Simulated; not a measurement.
# Simulated STM of Pt(110)-(1x3)-Ge, hollow site, part 3 of 3

Aim: Tersoff-Hamann images and vacuum spectra of Pt(110)-(1x3)-Ge, hollow site.

Plane-wave DFT, LDA, built-in PAW (the session's first sound run).

So far, work function, upper face (eV): step 2 (relaxing the slab) 5.30.

### 3. Band densities for the images (continued)

Level of this step: plane-wave DFT, LDA, built-in PAW; Tersoff-Hamann images.

Band density in the ca plane at fractional y = 0.500, with atoms of Pt and Ge within 0.2 Å of it.

Values in Å⁻³, 13 rows by 16 columns, each cell a mean:
```
0.01 0.02 0.02 0.03 0.01 0.01 0.04 0.01 0.01 0.00 0.00 0.00 0.00 0.00 0.00 0.00
0.00 0.01 0.08 0.38 0.12 0.13 0.47 0.13 0.01 0.00 0.00 0.00 0.00 0.00 0.00 0.00
0.00 0.01 0.09 0.43 0.14 0.14 0.47 0.12 0.01 0.00 0.00 0.00 0.00 0.00 0.00 0.00
0.00 0.02 0.02 0.05 0.01 0.02 0.04 0.02 0.01 0.00 0.00 0.00 0.00 0.00 0.00 0.00
0.01 0.02 0.02 0.01 0.01 0.01 0.01 0.02 0.01 0.00 0.00 0.00 0.00 0.00 0.00 0.00
0.00 0.01 0.04 0.24 0.06 0.06 0.23 0.04 0.01 0.00 0.00 0.00 0.00 0.00 0.00 0.00
0.00 0.01 0.12 0.50 0.19 0.20 0.59 0.19 0.01 0.00 0.00 0.00 0.00 0.00 0.00 0.00
0.00 0.01 0.02 0.14 0.04 0.03 0.19 0.04 0.01 0.00 0.00 0.00 0.00 0.00 0.00 0.00
0.01 0.02 0.02 0.01 0.01 0.01 0.01 0.01 0.01 0.01 0.00 0.00 0.00 0.00 0.00 0.00
0.00 0.01 0.02 0.10 0.03 0.04 0.08 0.01 0.01 0.02 0.01 0.00 0.00 0.00 0.00 0.00
0.00 0.01 0.12 0.53 0.20 0.19 0.39 0.06 0.01 0.07 0.02 0.00 0.00 0.00 0.00 0.00
0.00 0.01 0.05 0.29 0.08 0.11 0.23 0.03 0.01 0.05 0.01 0.00 0.00 0.00 0.00 0.00
0.01 0.02 0.02 0.01 0.01 0.01 0.01 0.01 0.01 0.01 0.00 0.00 0.00 0.00 0.00 0.00
```
Columns run along c (16.0 Å, from fractional 0.28 to 0.96 of the cell), rows up along a (11.8 Å). Atoms in or near the plane, at fractional coordinates: Pt at (0.42, 0.17), Pt at (0.42, 0.50), Pt at (0.42, 0.83), Pt at (0.53, 0.17), Pt at (0.54, 0.50), Pt at (0.54, 0.84), Ge at (0.64, 0.17).

By hand: a state at energy E under a flat barrier decays with κ = 0.512 √(barrier in eV) Å⁻¹. For the window at +0.1 V the mean barrier is 5.29 − (+0.05) = 5.24 eV, so κ = 1.17 Å⁻¹ for states at the zone centre; the fit gives 1.26 Å⁻¹. It is larger, as for states with momentum along the surface, which decay faster.

Over the biases and setpoints the corrugation runs from 0.33 to 1.5 Å.

### 4. A changed input

A run with a changed input: it repeats the earlier run that gave the images with kpoints.mp_grid.grid from [6, 22, 1] to [2, 6, 1]; its output block differs too.

Input file input.yaml:

```yaml
crystal:
  lattice:
    - [11.76, 0.0, 0.0]
    - [0.0, 2.7718585823, 0.0]
    - [0.0, 0.0, 23.5700426489]
  atoms:
    - { symbol: Pt, position: [1.7e-09, 0.0, 0.3606272643] }
    - { symbol: Pt, position: [0.3333333317, 0.0, 0.3606272643] }
    - { symbol: Pt, position: [0.6666666667, 0.0, 0.3606272643] }
    - { symbol: Pt, position: [0.1666666667, 0.5, 0.4194277218] }
    - { symbol: Pt, position: [0.5000000017, 0.5, 0.4194277218] }
    - { symbol: Pt, position: [0.8333333317, 0.5, 0.4194277218] }
    - { symbol: Pt, position: [-0.0030069616, 0.0, 0.4769619948] }
    - { symbol: Pt, position: [0.3363402949, 0.0, 0.4769619948] }
    - { symbol: Pt, position: [0.6666666667, 0.0, 0.474293209] }
    - { symbol: Pt, position: [0.1666666667, 0.5, 0.5325334406] }
    - { symbol: Pt, position: [0.4953947441, 0.5, 0.5411698086] }
    - { symbol: Pt, position: [0.8379385892, 0.5, 0.5411698086] }
    - { symbol: Pt, position: [0.0062226348, 0.0, 0.5945871951] }
    - { symbol: Pt, position: [0.3271106986, 0.0, 0.5945871951] }
    - { symbol: Pt, position: [0.6666666667, 0.0, 0.5846380544] }
    - { symbol: Ge, position: [0.1666666667, 0.5, 0.6397087417] }
kpoints:
  mp_grid: { grid: [2, 6, 1] }
hamiltonian:
  xc: lda
scf:
  occupations: { method: fermi_dirac, width: 0.05 }
  convergence: { dr2_threshold: 1.0e-09 }
  n_extra_bands: 31
efield:
  axis: 3
  dipole_correction: true
  ramp_position: 0.97
  ramp_width: 0.06
output:
  band_densities: [{ e_range: [-0.5, 0] }, { e_range: [0, 0.5] }]
  write_potential: true
  write_density: true
  volumetric_format: npy
```

Run with:

```
> dft run input.yaml --threads 4 --pin off --max-ram 12288MiB --backend cpu --events-out ev --progress --plain --runs-dir out
```

Numbers of over 12 decimals in the logs are rounded to 6 here.

Output:

```text
[...]
Crystal: 16 atoms, lattice volume = 768.314 Å³
Basis set: ecut = 420 eV, 15049 PW (Γ)
Bands: 173, of which v1, the nominal top of the filled ones, is band 142 counted from 1 (141 counted from 0)
Symmetry: 4 space group operations
[...]
k-points: 8 of 12
[...]
SCF iter   1: F=—  HF=-187882.441874 eV  |F-HF|=—  |Δ(HF+E_count)|=         —  Δρ=8.90e-3  dr2=2.43e0  ethr=1.77e-3  p=0.010 e·Å  D=2.35e-3 V/Å  ΔV_dip=-0.06 eV  dr2_dipole=2.32e-1  V_vac-E_F(+/−)=5.21/5.26 eV  ⟨swp⟩=8.0  Hψ=5782  notcnv=0  defer=61
[...]
SCF iter  15: F=-187882.319426 eV  HF=-187882.319426 eV  |F-HF|=4.07e-10  |Δ(HF+E_count)|=   3.67e-9  Δρ=1.92e-7  dr2=8.53e-10  ethr=1.00e-12  p=0.038 e·Å  D=8.90e-3 V/Å  ΔV_dip=-0.21 eV  dr2_dipole=2.71e-11  V_vac-E_F(+/−)=5.31/5.52 eV  ⟨swp⟩=16.0  Hψ=5136  notcnv=0
SCF 1 converged in 15 iterations: F = -187882.319426 eV  dr2 = 8.53e-10
[...]
SCF converged after 15 iterations
Free energy (F): -187882.319426 eV
[...]
Internal energy: -187882.122786 eV  (E = F + TS)
E sigma→0 (E₀):  -187882.221106 eV
Entropy (-TS):   -0.196639 eV (-12.290 meV/atom)
Fermi energy:    3.296202 eV
Dipole field:    D = 0.008901 V/Å  (p = 0.037792 e·Å, saw-weighted, corrected)
Work function:   Φ+ = 5.3100 eV   Φ− = 5.5198 eV
[...]
--- Band table (eV; the first three rows and the last of 8) ---
  k-point 0: bands = [... 138 lower, 2.9460, 2.9740, 2.9911, 3.1173, 3.1593, 3.2305, 3.2625, 3.3130, ... 27 higher]
  k-point 1: bands = [... 138 lower, 2.8093, 2.8345, 2.9645, 2.9856, 3.0823, 3.2244, 3.3335, 3.4109, ... 27 higher]
  k-point 2: bands = [... 138 lower, 2.9349, 2.9802, 3.0430, 3.0927, 3.2701, 3.4737, 3.5336, 4.0713, ... 27 higher]
  k-point 7: bands = [... 138 lower, 3.5288, 3.5478, 3.6445, 3.8642, 4.0060, 5.1669, 5.2169, 5.2499, ... 27 higher]
--- Band densities, each state counted as filled ---
  window                                       electrons  max residual (eV)  cut levels
  e_range: [-0.5, 0]                           13.666667             3.8e-6           0
  e_range: [0, 0.5]                             9.833333             2.4e-5           0
```

Elapsed: 49 s, on 4 threads of Arm Neoverse V1, shared host; peak memory 2.9 GiB; 3.1 min of CPU time.

```csv
quantity,this run,earlier run,difference
"work function, upper face (eV)",5.310,5.291,0.019
"work function, lower face (eV)",5.520,5.529,-0.0097
dipole along the normal (e·Å),0.03779,0.04292,-0.0051
decay constant at -0.5 V (Å⁻¹),1.308,1.316,-0.0084
"corrugation at -0.5 V, setpoint from 3 Å (Å)",1.372,1.272,0.10
decay constant at +0.5 V (Å⁻¹),1.234,1.228,0.0058
"corrugation at +0.5 V, setpoint from 3 Å (Å)",1.431,1.430,0.0013
```

What moves beyond 0.01 in its unit (for the dipole 0.5 % and 5e-5 e·Å, for corrugations under 0.1 Å a tenth of their size): dipole along the normal (-0.00513 e·Å), corrugation at -0.5 V, setpoint from 3 Å (+0.1 Å) and work function, upper face (+0.0188 eV).

The change shows in the results, which are not taken further.

### 5. Varying the input

Another changed input: it repeats the earlier run that gave the images with efield.amplitude to -0.2 and efield.dipole_correction from true to false; its output block differs too.

input.yaml: that of step 4 with these lines changed.

```diff
@@ -23,3 +23,3 @@
 kpoints:
-  mp_grid: { grid: [2, 6, 1] }
+  mp_grid: { grid: [6, 22, 1] }
 hamiltonian:
@@ -32,5 +32,6 @@
   axis: 3
-  dipole_correction: true
+  dipole_correction: false
   ramp_position: 0.97
   ramp_width: 0.06
+  amplitude: -0.2
 output:
```

Output:

```text
[...]
Crystal: 16 atoms, lattice volume = 768.314 Å³
Basis set: ecut = 420 eV, 15049 PW (Γ)
Bands: 173, of which v1, the nominal top of the filled ones, is band 142 counted from 1 (141 counted from 0)
Symmetry: 4 space group operations
[...]
k-points: 48 of 132
[...]
SCF iter   1: F=—  HF=-187883.573596 eV  |F-HF|=—  |Δ(HF+E_count)|=         —  Δρ=2.58e-2  dr2=7.84e1  ethr=1.77e-3  p=0.010 e·Å  V_vac-E_F(+/−)=2.80/7.14 eV  ⟨swp⟩=8.0  Hψ=34791  notcnv=0  defer=494
[...]
SCF iter  17: F=-187882.125119 eV  HF=-187882.125119 eV  |F-HF|=4.95e-10  |Δ(HF+E_count)|=  6.11e-10  Δρ=1.03e-7  dr2=2.20e-10  ethr=1.00e-12  p=-0.425 e·Å  V_vac-E_F(+/−)=3.17/7.31 eV  ⟨swp⟩=16.0  Hψ=31106  notcnv=0
SCF 1 converged in 17 iterations: F = -187882.125119 eV  dr2 = 2.20e-10
[...]
SCF converged after 17 iterations
Free energy (F): -187882.125119 eV
[...]
Internal energy: -187881.902087 eV  (E = F + TS)
E sigma→0 (E₀):  -187882.013603 eV
Entropy (-TS):   -0.223032 eV (-13.940 meV/atom)
Fermi energy:    3.366698 eV
Dipole field:    D = -0.100071 V/Å  (p = -0.424900 e·Å, saw-weighted)
Work function:   not extracted (applied field tilts the vacuum); planar V_es + V_field profile in the machine report
[...]
--- Band table (eV; the first three rows and the last of 48) ---
  k-point 0: bands = [... 138 lower, 2.9995, 3.0342, 3.0515, 3.1825, 3.2304, 3.2939, 3.3296, 3.3808, ... 27 higher]
  k-point 1: bands = [... 138 lower, 2.9271, 3.0073, 3.0118, 3.1790, 3.2768, 3.2977, 3.4196, 3.4525, ... 27 higher]
  k-point 2: bands = [... 138 lower, 2.9169, 2.9817, 3.0281, 3.0727, 3.2390, 3.2612, 3.3463, 3.3841, ... 27 higher]
  k-point 47: bands = [... 138 lower, 3.5935, 3.6116, 3.6999, 3.9165, 4.0670, 5.2229, 5.2799, 5.3085, ... 27 higher]
--- Band densities, each state counted as filled ---
  window                                       electrons  max residual (eV)  cut levels
  e_range: [-0.5, 0]                           13.818182             4.1e-6           0
  e_range: [0, 0.5]                             9.136364             1.2e-5           0
```

It took 6.6 min on 4 threads; peak memory 6.8 GiB.

```csv
quantity,this run,earlier run,difference
dipole along the normal (e·Å),-0.4249,0.04292,-0.47
decay constant at -0.5 V (Å⁻¹),1.182,1.316,-0.13
"corrugation at -0.5 V, setpoint from 3 Å (Å)",1.292,1.272,0.020
decay constant at +0.5 V (Å⁻¹),1.087,1.228,-0.14
"corrugation at +0.5 V, setpoint from 3 Å (Å)",1.491,1.430,0.061
```

The applied field differs between the two, so the dipoles differ in any case.

With the dipole correction off, the periodic images add a field of their own to the typed one.

Besides the dipole, what moves beyond 0.01 in its unit (for the dipole 0.5 % and 5e-5 e·Å, for corrugations under 0.1 Å a tenth of their size): decay constant at +0.5 V (-0.141 Å⁻¹), decay constant at -0.5 V (-0.134 Å⁻¹), corrugation at +0.5 V, setpoint from 3 Å (+0.0612 Å) and corrugation at -0.5 V, setpoint from 3 Å (+0.0204 Å).

These numbers are not those of the isolated slab.

### 6. What came out

| Property | Result |
| --- | --- |
| work function | 5.29 eV |
| filled states, sample bias -0.1 V, setpoint the mean density at 3 Å | corrugation 0.72 Å, highest over Ge |
| filled states, sample bias -0.1 V, setpoint the mean density at 4.5 Å | corrugation 0.39 Å, highest over Ge |
| filled states, sample bias -0.5 V, setpoint the mean density at 3 Å | corrugation 1.3 Å, highest over Ge |
| filled states, sample bias -0.5 V, setpoint the mean density at 4.5 Å | corrugation 0.96 Å, highest over Ge |
| filled states, sample bias -1 V, setpoint the mean density at 3 Å | corrugation 1.5 Å, highest over Ge |
| filled states, sample bias -1 V, setpoint the mean density at 4.5 Å | corrugation 1.2 Å, highest over Ge |
| empty states, sample bias +0.1 V, setpoint the mean density at 3 Å | corrugation 0.65 Å, highest over Ge |
| empty states, sample bias +0.1 V, setpoint the mean density at 4.5 Å | corrugation 0.33 Å, highest over Ge |
| empty states, sample bias +0.5 V, setpoint the mean density at 3 Å | corrugation 1.4 Å, highest over Ge |
| empty states, sample bias +0.5 V, setpoint the mean density at 4.5 Å | corrugation 1.2 Å, highest over Ge |
| empty states, sample bias +1 V, setpoint the mean density at 3 Å | corrugation 1.5 Å, highest over Ge |
| empty states, sample bias +1 V, setpoint the mean density at 4.5 Å | corrugation 1.3 Å, highest over Ge |

The bright spots lie over Ge in the filled states and over Ge in the empty states, with corrugations from 0.33 to 1.5 Å. Between 3 and 5 Å the density falls as exp(−2κz) with κ from 1.22 to 1.34 Å⁻¹, so the current drops by a factor of 11 to 15 per ångström. Windows of 0.1 eV or less hold few states of the mesh, so their images are sensitive to sampling. The Tersoff-Hamann model takes an s-wave tip and leaves out forces between tip and sample. The in-plane cell was held at the value typed in, not relaxed. Spin-orbit coupling is left out, which matters for the bands of elements this heavy.

[Logs are printed without paths, hosts, clocks, repeated set-up lines and the standing remarks that a program may print on its own settings, such as how far it seeks lower states.]

[Hosts, paths, dates, database ids (printed as entryN), source tags and the programs' standing remarks are cut or masked in the printed files.]
